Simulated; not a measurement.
# Vibrations at Cu_Zn-H in ZnSe (F-43m)

Which modes are local to Cu_Zn-H in ZnSe (F-43m), and how do they shift with mass?

Method: plane-wave PAW DFT, r2SCAN; finite-displacement force constants among the atoms nearest to a defect, the others at rest.

**1. Set-up**

The cell holds 65 atoms: 31 Zn, 32 Se, 1 Cu and 1 H. Cell: a = 11.330 Å, b = 11.330 Å, c = 11.330 Å, α = 90.0°, β = 90.0°, γ = 90.0°. It derives from ZnSe (space group F-43m). Nearest the centre at fractional (0.500, 0.500, 0.500): Cu57 at 0.58 Å, Se53 at 2.45 Å, Se46 at 2.46 Å, Se31 at 2.46 Å, Se8 at 2.72 Å, Zn60 at 3.97 Å, Zn59 at 3.97 Å, Zn58 at 3.97 Å.

The cell's shortest repeat is 11.3 Å.

**2. Vibrational modes, charge 0**

Displacing only the atoms next to the defect is far cheaper than the whole cell and serves for modes that stay there; each atom costs up to six self-consistent solves.

The 5 atoms nearest to the defect's light atom are displaced in turn, the others stay at rest.

File phon.q0/input.yaml:

```yaml
crystal:
  lattice:
    - [11.33010997, 0.0, 0.0]
    - [0.0, 0.0, -11.33010997]
    - [0.0, 11.33010997, 0.0]
  atoms:
    - { symbol: Zn, position: [5.117853e-05, 0.00013711402, 0.00018300658] }
    - { symbol: Zn, position: [-1.90158e-06, 0.25094998814, 0.25096496586] }
    - { symbol: Zn, position: [0.25083053415, 0.0001420758, 0.25098921179] }
    - { symbol: Zn, position: [0.25082014276, 0.25093489438, 0.00010678803] }
    - { symbol: Se, position: [0.12345842173, 0.12359504156, 0.37711819187] }
    - { symbol: Se, position: [0.12341884351, 0.37705403967, 0.12354740724] }
    - { symbol: Se, position: [0.37695586556, 0.12354065808, 0.12356277325] }
    - { symbol: Se, position: [0.36153297649, 0.36160627369, 0.36174907944] }
    - { symbol: Zn, position: [-0.00219008848, -0.00209808218, 0.50103714232] }
    - { symbol: Zn, position: [-0.00077248113, 0.24954287976, 0.75140565613] }
    - { symbol: Zn, position: [0.24940325048, -0.00066929976, 0.75143040689] }
    - { symbol: Zn, position: [0.24315088294, 0.24326217893, 0.51286700247] }
    - { symbol: Se, position: [0.12545853656, 0.12559217475, 0.8761404926] }
    - { symbol: Se, position: [0.12369671539, 0.37703970362, 0.62804989543] }
    - { symbol: Se, position: [0.37692364545, 0.12379534072, 0.62806275286] }
    - { symbol: Se, position: [0.37537787655, 0.37549869143, 0.87564391314] }
    - { symbol: Zn, position: [-0.00222919658, 0.50101691406, -0.00205112502] }
    - { symbol: Zn, position: [-0.00076892794, 0.75140828438, 0.24955188] }
    - { symbol: Zn, position: [0.24309497913, 0.51277330313, 0.24321646215] }
    - { symbol: Zn, position: [0.24938981444, 0.75139195288, -0.00061841753] }
    - { symbol: Se, position: [0.12368817705, 0.6280042861, 0.37702703291] }
    - { symbol: Se, position: [0.12548756665, 0.87616003601, 0.1256424649] }
    - { symbol: Se, position: [0.37689210236, 0.6280245567, 0.12383681396] }
    - { symbol: Se, position: [0.37538358555, 0.87562236427, 0.37552436379] }
    - { symbol: Zn, position: [-0.00119003104, 0.5007140943, 0.50073294351] }
    - { symbol: Zn, position: [-0.00099443677, 0.74982668643, 0.74984610297] }
    - { symbol: Zn, position: [0.25155982707, 0.50251222498, 0.75150090116] }
    - { symbol: Zn, position: [0.25155736306, 0.75142991476, 0.50249885898] }
    - { symbol: Se, position: [0.12420929535, 0.62592777417, 0.87560039414] }
    - { symbol: Se, position: [0.12425260548, 0.87555680183, 0.62594505792] }
    - { symbol: Se, position: [0.37297904559, 0.62421690272, 0.6242464672] }
    - { symbol: Se, position: [0.374955262, 0.87442505771, 0.87446544661] }
    - { symbol: Zn, position: [0.50090368046, -0.0021187984, -0.0020659221] }
    - { symbol: Zn, position: [0.5126620757, 0.2432348005, 0.24324089367] }
    - { symbol: Zn, position: [0.75128734393, -0.00066898694, 0.24954879209] }
    - { symbol: Zn, position: [0.7512736288, 0.24953180068, -0.00060094465] }
    - { symbol: Se, position: [0.62791706208, 0.12382510928, 0.37704404578] }
    - { symbol: Se, position: [0.62790038393, 0.37702167456, 0.1238540731] }
    - { symbol: Se, position: [0.87602871628, 0.12558098927, 0.12562233951] }
    - { symbol: Se, position: [0.8755074892, 0.37549971798, 0.37552188427] }
    - { symbol: Zn, position: [0.50059017918, -0.0010646845, 0.50071549236] }
    - { symbol: Zn, position: [0.50238149929, 0.25167851526, 0.75151049889] }
    - { symbol: Zn, position: [0.74969350039, -0.00091115502, 0.74985891357] }
    - { symbol: Zn, position: [0.75135624446, 0.2516945655, 0.50253256151] }
    - { symbol: Se, position: [0.62582479039, 0.12433903391, 0.87560783685] }
    - { symbol: Se, position: [0.62412085147, 0.37306747033, 0.62427843714] }
    - { symbol: Se, position: [0.87544552744, 0.12433296429, 0.62596355592] }
    - { symbol: Se, position: [0.87431727942, 0.37506417771, 0.87447361389] }
    - { symbol: Zn, position: [0.50056224324, 0.50069026528, -0.00101605435] }
    - { symbol: Zn, position: [0.50237166843, 0.75140860664, 0.25172920215] }
    - { symbol: Zn, position: [0.75132583466, 0.50250477809, 0.25171782916] }
    - { symbol: Zn, position: [0.74968261897, 0.74982520723, -0.00085652212] }
    - { symbol: Se, position: [0.62405044972, 0.62415445178, 0.37316373072] }
    - { symbol: Se, position: [0.62579862219, 0.87555011063, 0.12440529183] }
    - { symbol: Se, position: [0.87542877357, 0.62594543798, 0.12438481952] }
    - { symbol: Se, position: [0.87431193346, 0.8744339393, 0.37511851565] }
    - { symbol: Cu, position: [0.52931286624, 0.52938663702, 0.52953488788] }
    - { symbol: Zn, position: [0.49743517171, 0.7479341619, 0.74798509743] }
    - { symbol: Zn, position: [0.74784767837, 0.49754622924, 0.74798116981] }
    - { symbol: Zn, position: [0.74780322084, 0.74791499121, 0.4975678836] }
    - { symbol: Se, position: [0.62499309564, 0.62509178649, 0.87397626059] }
    - { symbol: Se, position: [0.62497916153, 0.87393922401, 0.62512891817] }
    - { symbol: Se, position: [0.87382220322, 0.62511775049, 0.62514276163] }
    - { symbol: Se, position: [0.87518062851, 0.87529499533, 0.87533710228] }
    - { symbol: H, position: [0.28668203708, 0.28675676549, 0.2868783431] }
  host:
    repeats: [2, 2, 2]
    atoms:
      - { symbol: Zn, position: [0.0, 0.0, 0.0] }
      - { symbol: Zn, position: [0.0, 0.5, 0.5] }
      # ... 6 more atoms of the perfect host
basis:
  ecutwfc: 500
  xc_grid: 2
hamiltonian:
  xc: r2scan
kpoints:
  mp_grid: { grid: [1, 1, 1] }
scf:
  occupations: { method: fermi_dirac, width: 0.01 }
  max_iter: 100
output: {}
checkpoint:
  read: "../q0.relax_smeared.run"
  write: "../phon.q0.run"
  compress: false
  write_wavefunctions: false
  write_every: 100000
phonons:
  supercell: [1, 1, 1]
  displaced_sites: [7, 11, 18, 33, 64]
```

Run with:

```bash
$ dft run input.yaml --threads 4 --pin off --max-ram 14131MiB --backend cpu --events-out ev --progress --plain --runs-dir out
```

Numbers of over 12 decimals in the logs are rounded to 6 here.

The program printed:

```text
[... repeated set-up lines and file paths are left out, and long positions are rounded to six places ...]
Warning: basis.xc_grid 2: finite-displacement phonons take 5 at the least, and a number is run as typed, so the frequencies can be off [figures from the program's tests cut]
Engine: dft, aarch64-unknown-linux-gnu
Pseudopotentials: kind: paw
Pseudopotential: Zn, paw, valence charge 12, recommended cutoff 500 eV (meta_gga), Zn.paw
Pseudopotential: Se, paw, valence charge 16, recommended cutoff 500 eV (meta_gga), Se.paw
Pseudopotential: Cu, paw, valence charge 19, recommended cutoff 500 eV (meta_gga), Cu.paw
Pseudopotential: H, paw, valence charge 1, recommended cutoff 500 eV (meta_gga), H.paw
Functional definition: r2SCAN
  parameter k0 = 0.174
  parameter k1 = 0.065
  parameter a1 = 4.9479
  exchange = r2scan_x(k0 = k0, k1 = k1, a1 = a1)
  correlation = r2scan_c
Crystal: 65 atoms, lattice volume = 1454.462 Å³
Basis set: ecut = 500 eV, 37073 PW (Γ), exchange–correlation on 180×180×180 points (8 copies of the dense FFT grid, shifted against one another)
Bands: 543, of which v1, the nominal top of the filled ones, is band 452 counted from 1 (451 counted from 0)
Symmetry: 1 space group operations
k-points: 1
Non-local potential: Zn, projectors of the file, l = 0: 2, l = 1: 2, l = 2: 3, l = 3: 1
Non-local potential: Se, projectors of the file, l = 0: 2, l = 1: 2, l = 2: 3, l = 3: 1
Non-local potential: Cu, projectors of the file, l = 0: 3, l = 1: 2, l = 2: 3, l = 3: 1
Non-local potential: H, projectors of the file, l = 0: 2, l = 1: 1
PAW form: soft (Blöchl's): semilocal exchange-correlation on the pseudo side does not see the compensation charge
PAW frozen core: Zn, regenerated for the run's functional (the file was generated under x = pbe(κ = 0.804, μ = 0.219515), c = pbe(β = 0.066725))
PAW frozen core: Se, regenerated for the run's functional (the file was generated under x = pbe(κ = 0.804, μ = 0.219515), c = pbe(β = 0.066725))
PAW frozen core: Cu, regenerated for the run's functional (the file was generated under x = pbe(κ = 0.804, μ = 0.219515), c = pbe(β = 0.066725))
PAW one-centre angular grid: Zn, 590 points (default); XC on 261 of its mesh's 2673 points in the sphere
PAW one-centre angular grid: Se, 590 points (default); XC on 160 Gauss nodes
PAW one-centre angular grid: Cu, 590 points (default); XC on 160 Gauss nodes
PAW one-centre angular grid: H, 302 points (default); XC on 160 Gauss nodes
Initial density: read from a saved state, or passed on in memory by an earlier SCF of this step, an earlier step, the calling program or the single point that the run made first
Initial wavefunctions: those read from a saved state, or passed on in memory by an earlier step or the calling program
Functional: x = r2scan, c = r2scan; τ floored in thin density (d = 2e-4 eV/Å³)
iter 1 solved again at ethr=2.57e-12 eV; its pass at ethr=3.10e-3 eV (dr2=2.32e-8 eV) is discarded
SCF iter   1: F=—  HF=-285093.248566 eV  |F-HF|=—  |Δ(HF+E_count)|=         —  Δρ=9.79e-7  dr2=2.32e-8  dr2_τ=2.80e-10  ethr=2.57e-12  ⟨swp⟩=2.0  Hψ=1934  notcnv=0
preconditioner: auto → Resta (q_TF=auto, 2.520 Å⁻¹)  ε∞=5.1  [insulator: Δε(μ)=1.465 eV  Ē_g=11.573 eV  σ=0.010 eV  W_gap=1.00  n_scr=388 (ndim 8)  ℏωp=23.4 eV  f_vac=0.122  D(μ)=0.00/eV (n_scr^D=0)  ε∞_Penn≈5.1]
SCF iter   2: F=—  HF=-285093.248566 eV  |F-HF|=—  |Δ(HF+E_count)|=   3.84e-9  Δρ=6.84e-7  dr2=1.24e-8  dr2_τ=1.71e-10  ethr=2.57e-12  ⟨swp⟩=2.0  Hψ=995  notcnv=0
SCF iter   3: F=—  HF=-285093.248566 eV  |F-HF|=—  |Δ(HF+E_count)|=   7.51e-9  Δρ=1.43e-6  dr2=2.01e-8  dr2_τ=1.51e-10  ethr=1.37e-12  ⟨swp⟩=3.0  Hψ=996  notcnv=0  recentre
SCF iter   4: F=—  HF=-285093.248566 eV  |F-HF|=—  |Δ(HF+E_count)|=   4.13e-9  Δρ=1.65e-7  dr2=3.80e-10  dr2_τ=1.39e-10  ethr=1.37e-12  ⟨swp⟩=2.0  Hψ=995  notcnv=0
[...]
SCF 8 converged in 5 iterations: F = -285093.248533 eV  dr2 = 4.43e-12
[...]
SCF 9 converged in 9 iterations: F = -285093.248551 eV  dr2 = 3.66e-12
[...]
SCF 10 converged in 6 iterations: F = -285093.248543 eV  dr2 = 3.55e-12
[...]
SCF 11 converged in 9 iterations: F = -285093.248538 eV  dr2 = 4.08e-12
[...]
SCF 12 converged in 6 iterations: F = -285093.248553 eV  dr2 = 4.08e-12
[...]
SCF 13 converged in 9 iterations: F = -285093.248546 eV  dr2 = 3.51e-12
[...]
SCF 14 converged in 5 iterations: F = -285093.248548 eV  dr2 = 1.70e-12
[...]
SCF 28 converged in 6 iterations: F = -285093.248553 eV  dr2 = 4.09e-12
[...]
SCF 29 converged in 9 iterations: F = -285093.248558 eV  dr2 = 3.66e-12
[...]
SCF 30 converged in 6 iterations: F = -285093.248537 eV  dr2 = 3.53e-12
[...]
SCF 31 converged in 9 iterations: F = -285093.248545 eV  dr2 = 3.54e-12
[...]
SCF 32 converged in 5 iterations: F = -285093.248549 eV  dr2 = 1.72e-12
SCF converged after 2 iterations
Free energy (F): -285093.248566 eV
Harris-Foulkes:  -285093.248566 eV  (|F-HF|=5.82e-11)
Internal energy: -285093.248566 eV  (E = F + TS)
E sigma→0 (E₀):  -285093.248566 eV
Fermi energy:    7.691940 eV
--- Per-component energies (eV) ---
  E_band       = -13282.350744
  E_kinetic    = 8180.614783
  E_local      = -144849.908680  (includes V_loc(G=0)·N_el)
  E_nonlocal   = 526.229486
  E_hartree    = 67206.209081
  E_xc         = -7081.067584
  E_vxc        = -5181.497062  (∫ρ·V_xc dr)
  E_paw        = -120656.407644  (= ΣΔE_a)
  E_vpaw       = -6634.943294  (= ΣTr[D̂ρ^β])
  E_aug_tail   = -0.008077  (compensation charges beyond the density's cutoff)
  E_vtau       = 264.743981  (kinetic-family band-sum trace: ∫τ·v_τ [+ j·A + Jᵃ·Aᵃ] dr)
  E_ewald      = -88356.474994
  E_core_change = -62.434937  (= ΣΔE_core)
  E_smearing   = -0.000000  (= −TS)
  E_closure    = -0.000000  (closes the sum)
  Σ components = -285093.248566   (vs F -285093.248566, Δ=0.00e0)
--- Forces (eV/Å), atoms counted from 1 ---
  atom   1  Zn    -0.00086423    -0.00053754    -0.00071356
  atom   2  Zn    -0.00317302     0.00397002    -0.00249171
  [... 5 atoms left out ...]
  atom   8  Se     0.00425834    -0.00118697    -0.00789323
  [... 22 atoms left out ...]
  atom  31  Se    -0.00532880     0.00360545    -0.00263674
  [... 12 atoms left out ...]
  atom  44  Zn    -0.00536922     0.00204435    -0.00464737
  [... 1 atom left out ...]
  atom  46  Se     0.00283535     0.00292283     0.00364219
  [... 4 atoms left out ...]
  atom  51  Zn    -0.00488620     0.00677098    -0.00246563
  [... 1 atom left out ...]
  atom  53  Se     0.00423634    -0.00532909    -0.00424589
  [... 3 atoms left out ...]
  atom  57  Cu    -0.00302810    -0.00317034     0.00286070
  atom  58  Zn    -0.00264958    -0.00619308     0.00542044
  atom  59  Zn    -0.00601634    -0.00537217     0.00286398
  atom  60  Zn    -0.00570888    -0.00277929     0.00476398
  [... 5 atoms left out ...]
  max |Σ_I F_I| component: 2.00e-4 eV/Å
--- Band table (eV) ---
  k-point 0: bands = ["-107.7091", "-63.6044", "-63.5495", "-63.5493", [... 535 left out ...] "14.2025", "14.3109", "14.3241", "14.3242"]
--- Phonons: 30 displaced members + reference (amplitude 0.0025 Å, Σ member SCF iterations 211) ---
  symmetry images taken by strict's conditions (phonons.symmetry_images: auto; settled by no image being taken that strict refuses)
  force constants formed among 5 of 65 sites (Se 7, Zn 11, Zn 18, Zn 33, H 64); the other 60 at rest. The modes move the named sites alone.
  the frequencies, the zero-point energy and the sums are of the block with the acoustic sum rule laid on its rows. Row sums over every site: 5.5e-3 eV/Å² at the most
  transpose residual: 6.3e-5 eV/Å²
  largest component of a force at the reference: 7.9e-3 eV/Å on a named site, 7.0e-3 eV/Å on a site at rest
  frequencies among the named sites at Γ of the cell (cm⁻¹): 83.11 86.68 86.74 148.69 153.92 154.10 161.87 161.99 174.63 176.07 182.92 182.98 483.76 484.39 2359.31
  unstable modes among the named sites: 0
  frequencies as built, with no sum rule (cm⁻¹): 83.13 86.65 86.71 148.70 153.94 154.11 161.85 161.97 174.58 176.10 182.95 183.00 483.82 484.46 2359.29
  zero-point energy: 0.314992 eV/cell   skipped modes (ω ≤ 0): 0
  not written: the harmonic force-constant file, the file of eigenvectors (these modes' are written with the force constants), the density of states and the dispersion, which are of every site
```

The job ended after 24 min (4 threads of Arm Neoverse V1, shared host; peak memory 3.4 GiB).

Frequencies (cm⁻¹): 83, 87, 87, 149, 154, 154, 162, 162, 175, 176, 183, 183, 484, 484, 2359.

The highest modes, neighbours within 0.3 cm⁻¹ together, with the atoms that hold the largest share of the mass-weighted motion:

```
mode (cm⁻¹)  modes     mostly on  share
       2359      1           H65   0.99
        484      1           H65   0.98
        484      1           H65   0.98
        183      2    3 Zn atoms   0.92
        176      1    3 Zn atoms   1.00
        175      1    3 Zn atoms   1.00
        162      2    3 Zn atoms   0.75
        154      2  Se8 and 3 Zn   1.00
        149      1    3 Zn atoms   0.97
```

Displacements in the mode at 2359 cm⁻¹, the longest set to 1:

```
atom      x      y     z
 H65  -0.58  -0.58  0.58
```

The same force constants with one atom's mass changed (harmonic; one of equivalent atoms and modes; a selection: the three modes with most weight on each atom were tried, and rows pass where the shift fits the atom's share). 0.113 u is the muon, whose zero-point motion makes the harmonic value poor.

```
atom  mass (u)  new mass (u)  mode (cm⁻¹)  with the new mass (cm⁻¹)  old over new
 H65     1.008         0.113         2359                      6998         0.337
 H65     1.008         0.113          484                      1433         0.338
 H65     1.008         0.113          484                      1431         0.338
 H65     1.008         2.014         2359                      1679         1.405
 H65     1.008         2.014          484                       346         1.399
 H65     1.008         3.016         2359                      1380         1.710
 H65     1.008         3.016          484                       287         1.690
 H65     1.008         3.016          484                       286         1.690
```

**3. What came out**

| Quantity | Value |
| --- | --- |
| atoms displaced | 5 |
| highest modes | 2359, 484, 484, 183 (2 modes) cm⁻¹ |
| highest mode lies on | H65, share 0.99 |

In words: The highest mode among the displaced atoms lies at 2359 cm⁻¹, with a share of 0.99 on H65. More than 3 % above the host's highest zone-centre mode (241 cm⁻¹, from a linear-response run of the host's unit cell, which may be at another functional or a lower cutoff, so it is good to some per cent) lie 2359 cm⁻¹ (H65), 484 cm⁻¹ (H65), 484 cm⁻¹ (H65). A mode above the host's spectrum can't spread into the crystal, and holding atoms can only lower the highest mode, so that one is local unless the host has higher modes off the zone centre. In the relaxed cell the nearest neighbours of H65 are Se8 at 1.47 Å, Zn12 at 2.65 Å and Zn34 at 2.65 Å. Deuterium moves the 2359 cm⁻¹ mode to 1679 cm⁻¹, a ratio of 1.405 against √2 = 1.414 for a hydrogen on a fixed wall. These values are harmonic: anharmonicity lowers a free stretch of hydrogen by some per cent, and for hydrogen in a short hydrogen bond or a bridge it is much larger. Limits: harmonic modes at zero temperature, the far atoms held, one cell of 65 atoms sampled at the zone centre, and r2SCAN's own bond lengths, which move frequencies by a few per cent. The run warns that the grid of the exchange–correlation energy is coarse for finite displacements.

[Logs are printed without paths, hosts, clocks, repeated set-up lines and the standing remarks that a program may print on its own settings, such as how far it seeks lower states.]

[Hosts, paths, dates, database ids (printed as entryN), source tags and the programs' standing remarks are cut or masked in the printed files.]

[For some hosts the program warned that the k-mesh of the response run may be too coarse for force constants and the static dielectric constant; such warnings are not shown here.]
